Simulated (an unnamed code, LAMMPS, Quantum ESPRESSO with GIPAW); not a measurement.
# Melt-quench, DFT and GIPAW on a model amorphous boron-doped silica

Which local units give which NMR lines? A small periodic model is made and every site computed. The system is an amorphous boron-doped silica of 49 atoms, Si13B4O32.

### Step 1. Melt and quench

A glass has no crystal structure to start from, so one is made by melting and cooling.

13 SiO2 and 2 B2O3 are placed at random in a cube, melted at 2600 K and cooled at 20 K/ps under a pair potential with partial charges, then annealed from 600 K and put through a short minimisation. The parameters are a working set for making starting structures, not a validated force field for this composition.

Contents of glass.data:

```
glass

49 atoms
3 atom types

0 8.9732 xlo xhi
0 8.9732 ylo yhi
0 8.9732 zlo zhi

Masses

1 28.085 # Si
2 10.810 # B
3 15.999 # O

Atoms # charge

1 1 1.8900 6.4290 1.9539 5.9019
2 1 1.8900 6.4398 0.5620 6.9739
3 1 1.8900 5.4644 3.7276 4.7845
4 1 1.8900 2.5121 5.0386 4.8880
5 1 1.8900 1.4292 0.1688 0.3541
6 1 1.8900 7.4451 6.7485 1.8123
7 1 1.8900 1.7700 6.6667 4.6538
8 1 1.8900 8.4048 1.5093 4.7118
9 1 1.8900 3.3288 2.1118 8.8652
10 1 1.8900 8.3878 5.4023 7.9972
11 1 1.8900 4.8287 8.0317 6.8336
12 1 1.8900 2.1965 5.3831 3.0546
13 1 1.8900 5.3521 5.5328 7.9203
14 2 1.4175 4.3253 0.5217 4.9330
15 2 1.4175 4.9916 3.5716 1.1206
16 2 1.4175 4.0298 3.2710 6.0874
17 2 1.4175 4.8630 8.9477 8.6950
18 3 -0.9450 5.8252 8.3388 4.5248
19 3 -0.9450 0.5365 8.2656 7.6170
20 3 -0.9450 2.3607 6.4387 6.6235
21 3 -0.9450 7.6533 7.2243 3.5593
22 3 -0.9450 7.9180 7.8186 5.6656
23 3 -0.9450 4.1374 5.5058 0.4338
24 3 -0.9450 4.1819 7.2913 0.0925
[... 22 lines left out ...]
47 3 -0.9450 5.2199 6.8162 2.4477
48 3 -0.9450 4.2385 7.5214 4.0368
49 3 -0.9450 0.7845 6.5782 1.6872
```

Contents of in.glass:

```
units metal
atom_style charge
boundary p p p
read_data glass.data
pair_style hybrid/overlay coul/dsf 0.25 8.0 buck 7.0 pedone 4.0
pair_coeff * * coul/dsf
pair_coeff 1 1 pedone 0.0 1.0 1.0 20.0 # short-range wall
pair_coeff 1 2 buck 337.7 0.29 0.0 # Si-B
pair_coeff 1 2 pedone 0.0 1.0 1.0 20.0 # short-range wall
pair_coeff 1 3 buck 50306.1 0.161 46.2978 # Si-O
pair_coeff 1 3 pedone 0.0 1.0 1.0 0.3 # short-range wall
pair_coeff 2 2 buck 484.4 0.35 0.0 # B-B
pair_coeff 2 2 pedone 0.0 1.0 1.0 20.0 # short-range wall
pair_coeff 2 3 buck 206941.81 0.124 35.0018 # B-O
pair_coeff 2 3 pedone 0.0 1.0 1.0 0.3 # short-range wall
pair_coeff 3 3 buck 9022.79 0.265 85.0921 # O-O
pair_coeff 3 3 pedone 0.0 1.0 1.0 30.0 # short-range wall
neigh_modify every 1 delay 0 check yes one 4000
minimize 1e-6 1e-6 300 3000
reset_timestep 0
timestep 0.001
velocity all create 2600 5229 mom yes rot yes
thermo_style custom step temp pe press vol density
thermo 5000
fix 1 all nvt temp 2600 2600 0.1
run 20000
unfix 1
timestep 0.002
thermo 4791
dump 1 all custom 11500 quench.dump id type xs ys zs
dump_modify 1 sort id
fix 2 all nvt temp 2600 300 0.1
run 57500
unfix 2
undump 1
thermo 2500
fix 3 all nvt temp 600 300 0.1
run 15000
unfix 3

minimize 1e-10 1e-8 2000 20000
write_dump all custom final.dump id type xs ys zs modify sort id
```

Run with:

```sh
lmp -in in.glass -log none -nocite
```

Numbers of over 12 decimals in the logs are rounded to 6 here.

The log of the run:

```text
LAMMPS
  orthogonal box = (0 0 0) to (8.9732 8.9732 8.9732)
  49 atoms
   Step          Temp          E_pair         E_mol          TotEng         Press
         0   0             -137.35023      0             -137.35023      447617.98
       171   0             -578.69459      0             -578.69459     -32401.775
Loop on 1 procs for 171 steps with 49 atoms
Minimization stats:
  Stopping criterion = energy tolerance
  Energy initial, next-to-last, final =
     -137.350231165252  -578.694450782057  -578.694586121735
   Step          Temp          PotEng         Press          Volume        Density
         0   2600          -578.69459     -8553.5383      722.50697      2.1151568
      5000   2612.3794     -564.88542      5324.7737      722.50697      2.1151568
     10000   2590.0958     -573.18431      50074.438      722.50697      2.1151568
     15000   2287.4384     -572.94393     -45302.061      722.50697      2.1151568
     20000   2798.4312     -571.80431     -14853.89       722.50697      2.1151568
Loop on 1 procs for 20000 steps with 49 atoms
   Step          Temp          PotEng         Press          Volume        Density
     20000   2798.4312     -571.80431     -14853.89       722.50697      2.1151568
     23955   2326.6155     -573.81246      20711.167      722.50697      2.1151568
     28746   1812.3147     -574.48441      595.89086      722.50697      2.1151568
     33537   2011.6792     -570.30146      31199.643      722.50697      2.1151568
     38328   1677.3137     -576.09883     -6287.3257      722.50697      2.1151568
     43119   1441.5277     -578.42871      43654.022      722.50697      2.1151568
     47910   1480.0197     -580.40371      11190.653      722.50697      2.1151568
     52701   1418.7028     -583.30033      32514.631      722.50697      2.1151568
     57492   1042.3491     -582.82151      21359.885      722.50697      2.1151568
     62283   991.65423     -585.40578      9951.3514      722.50697      2.1151568
     67074   811.06577     -586.34595     -19513.02       722.50697      2.1151568
     71865   579.04301     -587.12455      11622.017      722.50697      2.1151568
     76656   348.55916     -588.57366      4259.8549      722.50697      2.1151568
     77500   302.57113     -588.9756      -12788.258      722.50697      2.1151568
Loop on 1 procs for 57500 steps with 49 atoms
   Step          Temp          PotEng         Press          Volume        Density
     77500   302.57113     -588.9756      -12788.258      722.50697      2.1151568
     80000   408.367       -587.13653     -15090.819      722.50697      2.1151568
     82500   558.16574     -587.59662     -4652.367       722.50697      2.1151568
     85000   491.44212     -588.20905     -6792.8862      722.50697      2.1151568
     87500   374.7957      -588.31699     -7133.0491      722.50697      2.1151568
     90000   355.78664     -588.44908     -12863.477      722.50697      2.1151568
     92500   315.26455     -588.90056     -1051.9593      722.50697      2.1151568
Loop on 1 procs for 15000 steps with 49 atoms
   Step          Temp          PotEng         Press          Volume        Density
     92500   315.26455     -588.90056     -1051.9593      722.50697      2.1151568
     92525   315.26455     -590.71978     -750.68936      722.50697      2.1151568
Loop on 1 procs for 25 steps with 49 atoms
Minimization stats:
  Stopping criterion = linesearch alpha is zero
  Energy initial, next-to-last, final =
     -588.900556820513  -590.719775074782  -590.719775074782
```

### Step 2. DFT relaxation

NMR parameters follow bond lengths and angles closely, so the start is relaxed by DFT first. Cell and atoms are free.

This step: DFT, PBE, plane waves, PAW, scalar-relativistic, relaxation; PAW set soft_1 (unnamed code).

Contents of input.yaml:

```yaml
crystal:
  lattice:
    - [8.9732, 0.0, 0.0]
    - [0.0, 8.9732, 0.0]
    - [0.0, 0.0, 8.9732]
  atoms:
    - { symbol: Si, position: [0.941468, 0.17835, 0.551286] }
    - { symbol: Si, position: [0.764947, 0.212478, 0.034431] }
    - { symbol: Si, position: [0.749657, 0.377964, 0.340898] }
    - { symbol: Si, position: [0.434052, 0.351963, 0.521989] }
    - { symbol: Si, position: [0.387629, 0.840553, 0.20033] }
    - { symbol: Si, position: [0.722142, 0.94123, 0.237889] }
    - { symbol: Si, position: [0.268187, 0.640284, 0.425844] }
    - { symbol: Si, position: [0.233768, 0.095368, 0.405656] }
    - { symbol: Si, position: [0.231032, 0.250988, 0.100165] }
    - { symbol: Si, position: [0.911936, 0.414987, 0.797565] }
    - { symbol: Si, position: [0.434522, 0.83281, 0.687421] }
    - { symbol: Si, position: [0.945559, 0.668651, 0.291486] }
    - { symbol: Si, position: [0.568732, 0.522412, 0.799681] }
    - { symbol: B, position: [0.67542, 0.020648, 0.547351] }
    - { symbol: B, position: [0.517326, 0.325348, 0.021935] }
    - { symbol: B, position: [0.070296, 0.531417, 0.016797] }
    - { symbol: B, position: [0.274935, 0.978917, 0.931113] }
    - { symbol: O, position: [0.798136, 0.085248, 0.618131] }
    - { symbol: O, position: [0.889103, 0.291295, 0.932083] }
    - { symbol: O, position: [0.30692, 0.467664, 0.462257] }
    - { symbol: O, position: [0.673543, 0.026404, 0.391803] }
    - { symbol: O, position: [0.603418, 0.217238, 0.948366] }
    - { symbol: O, position: [0.526833, 0.47053, 0.969033] }
    - { symbol: O, position: [0.3246, 0.935692, 0.790677] }
    - { symbol: O, position: [0.158541, 0.410499, 0.056999] }
    - { symbol: O, position: [0.745967, 0.486198, 0.768639] }
    - { symbol: O, position: [0.979334, 0.318686, 0.660854] }
    - { symbol: O, position: [0.00665, 0.621028, 0.125906] }
    - { symbol: O, position: [0.314957, 0.953271, 0.326053] }
    - { symbol: O, position: [0.790105, 0.054059, 0.11342] }
    - { symbol: O, position: [0.410321, 0.278462, 0.122686] }
    - { symbol: O, position: [0.82745, 0.541695, 0.347984] }
    - { symbol: O, position: [0.085803, 0.076502, 0.510408] }
    - { symbol: O, position: [0.340138, 0.744622, 0.557429] }
    - { symbol: O, position: [0.092218, 0.673829, 0.398415] }
    - { symbol: O, position: [0.355085, 0.67712, 0.269317] }
    - { symbol: O, position: [0.361599, 0.187642, 0.497406] }
    - { symbol: O, position: [0.723408, 0.332366, 0.167201] }
    - { symbol: O, position: [0.172761, 0.190744, 0.260571] }
    - { symbol: O, position: [0.298444, 0.877362, 0.047098] }
    - { symbol: O, position: [0.223098, 0.120316, 0.97106] }
    - { symbol: O, position: [0.473327, 0.410596, 0.690394] }
    - { symbol: O, position: [0.519209, 0.694926, 0.774276] }
    - { symbol: O, position: [0.022357, 0.540183, 0.86822] }
    - { symbol: O, position: [0.850929, 0.822479, 0.282727] }
    - { symbol: O, position: [0.873727, 0.261039, 0.403826] }
    - { symbol: O, position: [0.565516, 0.869471, 0.178855] }
    - { symbol: O, position: [0.56594, 0.939131, 0.619796] }
    - { symbol: O, position: [0.593694, 0.367395, 0.433433] }
  symmetry: { detect: false }
kpoints:
  mp_grid: { grid: [2, 2, 2] }
scf:
  occupations: { method: fermi_dirac, width: 0.05 }
hamiltonian:
  xc: pbe
  pseudopotentials: { kind: paw, paw: { folder: soft_1 } }
output:
  forces: true
  stress: true
relax:
  f_tol: 0.04
  max_steps: 100
  escape_saddle: false
  cell: { stress_tol: 0.4, fix: [] }
```

Run with:

```sh
dft run input.yaml --threads 4 --pin off --max-ram 16384MiB --backend cpu --events-out ev --progress --plain --runs-dir out
```

The log of the run:

```text
Engine: dft, aarch64-unknown-linux-gnu
Pseudopotentials: kind: paw
Pseudopotential: Si, paw, valence charge 4, recommended cutoff 420 eV (normal), soft_1/Si.paw
Pseudopotential: B, paw, valence charge 3, recommended cutoff 420 eV (normal), soft_1/B.paw
Pseudopotential: O, paw, valence charge 6, recommended cutoff 420 eV (normal), soft_1/O.paw
Functional definition: PBE
  parameter kappa = 0.804
  parameter beta = 0.066725
  exchange = pbe_x(kappa = kappa, mu = beta*pi^2/3)
  correlation = pbe_c(beta = beta)
Crystal: 49 atoms, lattice volume = 722.507 Å³
Basis set: ecut = 420 eV, 13997 PW (Γ), exchange–correlation on 120×120×120 points (8 copies of the dense FFT grid, shifted against one another)
Bands: 177, of which v1, the nominal top of the filled ones, is band 128 counted from 1 (127 counted from 0)
Symmetry: 1 space group operations
k-points: 8
Non-local potential: Si, projectors of the file, l = 0: 2, l = 1: 2, l = 2: 1
Non-local potential: B, projectors of the file, l = 0: 2, l = 1: 2, l = 2: 1
Non-local potential: O, projectors of the file, l = 0: 2, l = 1: 2, l = 2: 1
PAW form: soft (Blöchl's): semilocal exchange-correlation on the pseudo side does not see the compensation charge
PAW one-centre angular grid: Si, 110 points (default); XC on 64 Gauss nodes
PAW one-centre angular grid: B, 110 points (default); XC on 64 Gauss nodes
PAW one-centre angular grid: O, 110 points (default); XC on 64 Gauss nodes
Initial density: superposition of atomic densities (chi_scale 0.1, normalization cell, long waves kept (reshape's long-wave potential 0.06 eV rms))
Initial wavefunctions: pseudopotential atomic-orbital guess
Functional: x = pbe(κ = 0.804, μ = 0.219515), c = pbe(β = 0.066725)
SCF iter   1: F=—  HF=-27122.472354 eV  |F-HF|=—  |Δ(HF+E_count)|=         —  Δρ=1.19e-1  dr2=9.39e1  ethr=3.10e-3  ⟨swp⟩=6.0  Hψ=6349  notcnv=0  defer=173
preconditioner: auto → Resta (q_TF=auto, 2.295 Å⁻¹)  ε∞=2.6  [insulator: Δε(μ)=6.726 eV  Ē_g=17.602 eV  σ=0.050 eV  W_gap=1.00  n_scr=146 (ndim 8)  ℏωp=22.1 eV  f_vac=0.161  D(μ)=0.00/eV (n_scr^D=0)  ε∞_Penn≈2.6]
SCF iter   2: F=—  HF=-27096.788266 eV  |F-HF|=—  |Δ(HF+E_count)|=    2.57e1  Δρ=4.12e-2  dr2=5.49e0  ethr=3.10e-3  ⟨swp⟩=3.4  Hψ=3498  notcnv=0  defer=330
SCF iter   3: F=—  HF=-27096.164641 eV  |F-HF|=—  |Δ(HF+E_count)|=   6.24e-1  Δρ=1.96e-2  dr2=1.73e0  ethr=2.14e-3  ⟨swp⟩=3.1  Hψ=1159  notcnv=0  defer=330
SCF iter   4: F=—  HF=-27096.144906 eV  |F-HF|=—  |Δ(HF+E_count)|=   1.97e-2  Δρ=2.85e-3  dr2=5.17e-2  ethr=6.74e-4  ⟨swp⟩=3.4  Hψ=2693  notcnv=0  defer=346
SCF iter   5: F=—  HF=-27096.153002 eV  |F-HF|=—  |Δ(HF+E_count)|=   8.10e-3  Δρ=1.46e-3  dr2=1.27e-2  ethr=2.02e-5  ⟨swp⟩=2.0  Hψ=2130  notcnv=0  defer=346
SCF iter   6: F=—  HF=-27096.155762 eV  |F-HF|=—  |Δ(HF+E_count)|=   2.76e-3  Δρ=3.82e-4  dr2=1.57e-3  ethr=4.98e-6  ⟨swp⟩=2.0  Hψ=2010  notcnv=0  defer=346
SCF iter   7: F=—  HF=-27096.156429 eV  |F-HF|=—  |Δ(HF+E_count)|=   6.67e-4  Δρ=1.34e-4  dr2=1.78e-4  ethr=6.14e-7  ⟨swp⟩=2.0  Hψ=1819  notcnv=0  defer=346
SCF iter   8: F=—  HF=-27096.156422 eV  |F-HF|=—  |Δ(HF+E_count)|=   7.45e-6  Δρ=9.11e-5  dr2=4.84e-5  ethr=6.97e-8  ⟨swp⟩=2.0  Hψ=1927  notcnv=0  defer=346
SCF iter   9: F=—  HF=-27096.156066 eV  |F-HF|=—  |Δ(HF+E_count)|=   3.56e-4  Δρ=1.53e-5  dr2=2.02e-6  ethr=1.89e-8  ⟨swp⟩=2.0  Hψ=2251  notcnv=0  defer=346
SCF iter  10: F=—  HF=-27096.156064 eV  |F-HF|=—  |Δ(HF+E_count)|=   2.26e-6  Δρ=6.92e-6  dr2=3.41e-7  ethr=7.89e-10  ⟨swp⟩=2.0  Hψ=1918  notcnv=0  defer=346
SCF iter  11: F=-27096.156063 eV  HF=-27096.156063 eV  |F-HF|=8.58e-8  |Δ(HF+E_count)|=   2.40e-7  Δρ=3.88e-6  dr2=9.28e-8  ethr=3.91e-11  ⟨swp⟩=5.0  Hψ=5212  notcnv=0
SCF 1 converged in 11 iterations: F = -27096.156063 eV  dr2 = 9.28e-8
[... from here on, the SCF cycles and remarks between the steps are left out, and one step in 2 is shown ...]
[...]
E_band       = -1645.285484
  E_kinetic    = 6253.800548
  E_local      = -21247.223975  (includes V_loc(G=0)·N_el)
  E_nonlocal   = 1992.360131
  E_hartree    = 8263.117893
  E_xc         = -3163.352857
  E_vxc        = -3708.195101  (∫ρ·V_xc dr)
  E_paw        = -12205.003430  (= ΣΔE_a)
  E_vpaw       = -1462.288037  (= ΣTr[D̂ρ^β])
  E_aug_tail   = 0.026419  (compensation charges beyond the density's cutoff)
  E_ewald      = -6992.462747
  E_smearing   = -0.000000  (= −TS)
  E_closure    = -0.000000  (closes the sum)
  Σ components = -27098.738018   (vs F -27098.738018, Δ=0.00e0)
--- Forces (eV/Å), atoms counted from 1 ---
  atom   1  Si    -0.00308411     0.00196371     0.00397144
  atom   2  Si     0.01172619     0.00186311     0.00138849
  atom   3  Si     0.00150775     0.00052907    -0.00312387
  atom   4  Si    -0.00019361     0.00258101    -0.00770754
  atom   5  Si    -0.00021836    -0.00665674     0.01407133
  atom   6  Si    -0.00031617    -0.00360056    -0.00183457
  atom   7  Si     0.00895917     0.00800502    -0.01636705
  atom   8  Si    -0.00097292    -0.00559595    -0.00023714
  atom   9  Si    -0.00586039     0.00104420     0.00897292
  atom  10  Si    -0.00545175     0.00550849    -0.00945498
  atom  11  Si    -0.00362808    -0.00132796    -0.00266452
  atom  12  Si    -0.00176621     0.00588524     0.00628557
  atom  13  Si     0.01394898     0.00131153    -0.00214133
  atom  14  B      0.00430934     0.00062107    -0.00148363
[...]
atom  45  O      0.00231240    -0.00190164    -0.00033734
  atom  46  O      0.00022558    -0.00059682     0.00117488
  atom  47  O      0.00035359     0.00038931     0.00034370
  atom  48  O     -0.00296193    -0.00186237     0.00227530
  atom  49  O     -0.00071835     0.00032015    -0.00063988
  max |Σ_I F_I| component: 9.32e-6 eV/Å
--- Stress (GPa, compression-positive) ---
        0.004179       0.008665       0.018378
        0.008660      -0.014529      -0.016240
        0.018378      -0.016242       0.019689
  P = ⅓ Tr σ = 0.0031 GPa (0.031 kbar)
--- Relaxed structure (25 steps of the walk, 21 accepted, 2 SCFs on fresh bases) ---
  F+E_penalty+E_count = -27098.73801794 eV   max|allowed force component| = 1.637e-2 eV/Å   (the final SCF, on the basis selected at the relaxed cell)
  cell:  # Å, volume = 735.9278 Å³
    - [8.935854, 0.172615, 0.294783]
    - [0.172615, 8.882671, -0.298164]
    - [0.294783, -0.298164, 9.295224]
  atoms:
    - { symbol: Si, position: [0.948710, 0.180002, 0.547235] }
    - { symbol: Si, position: [0.724651, 0.227974, 0.074879] }
    - { symbol: Si, position: [0.767761, 0.407890, 0.361442] }
    - { symbol: Si, position: [0.435939, 0.380339, 0.514389] }
    - { symbol: Si, position: [0.417817, 0.838963, 0.194934] }
    - { symbol: Si, position: [0.738279, 0.933819, 0.239766] }
    - { symbol: Si, position: [0.280762, 0.670081, 0.424644] }
    - { symbol: Si, position: [0.259962, 0.129824, 0.378333] }
    - { symbol: Si, position: [0.204142, 0.239277, 0.078974] }
    - { symbol: Si, position: [0.868172, 0.375334, 0.813577] }
    - { symbol: Si, position: [0.456218, 0.831560, 0.678853] }
    - { symbol: Si, position: [0.967285, 0.669118, 0.295814] }
    - { symbol: Si, position: [0.565157, 0.510266, 0.778591] }
    - { symbol: B, position: [0.702917, -0.00446208, 0.542907] }
    - { symbol: B, position: [0.467834, 0.358430, 0.00787496] }
    - { symbol: B, position: [0.00723267, 0.467186, 0.042333] }
    - { symbol: B, position: [0.312632, 0.950819, 0.943887] }
    - { symbol: O, position: [0.829254, 0.054192, 0.599105] }
    - { symbol: O, position: [0.793683, 0.247961, 0.912040] }
    - { symbol: O, position: [0.304947, 0.497862, 0.470573] }
    - { symbol: O, position: [0.680390, 0.00675335, 0.399197] }
    - { symbol: O, position: [0.540529, 0.240155, 1.067754] }
    - { symbol: O, position: [0.542084, 0.475009, 0.948471] }
    - { symbol: O, position: [0.349958, 0.935780, 0.798588] }
    - { symbol: O, position: [0.041992, 0.315694, 0.054286] }
    - { symbol: O, position: [0.741149, 0.466504, 0.729587] }
    - { symbol: O, position: [0.983679, 0.287636, 0.689955] }
    - { symbol: O, position: [0.034710, 0.574713, 0.148546] }
    - { symbol: O, position: [0.339015, 0.974940, 0.303184] }
    - { symbol: O, position: [0.776472, 0.065951, 0.130914] }
    - { symbol: O, position: [0.316417, 0.359160, 0.0072454] }
[...]
- { symbol: O, position: [0.888507, 0.827475, 0.252424] }
    - { symbol: O, position: [0.873027, 0.282569, 0.430271] }
    - { symbol: O, position: [0.600258, 0.840695, 0.177712] }
    - { symbol: O, position: [0.598595, 0.930429, 0.630456] }
    - { symbol: O, position: [0.595631, 0.413395, 0.429875] }
[key lines of the parts left out:]
SCF converged after 4 iterations
Free energy (F): -27098.738018 eV
Fermi energy:    3.368624 eV
```

Wall time 8.9 min (4 threads of Arm Neoverse V1, shared host); peak memory 2.9 GiB.

(Continued in part 2 of 3.)

[Banner, clock, file and message-heading lines were taken out of the pw.x and gipaw.x logs.]

[Logs are printed without paths, hosts, clocks, repeated set-up lines and the standing remarks that a program may print on its own settings, such as how far it seeks lower states.]

[Hosts, paths, dates, database ids (printed as entryN), source tags and the programs' standing remarks are cut or masked in the printed files.]

[Where a shifted k mesh is named, it is that of the shielding runs; field gradients and relaxations by the unnamed code can have run on the unshifted mesh.]

[This study's Quantum ESPRESSO runs used a patched development version (8.0dev).]
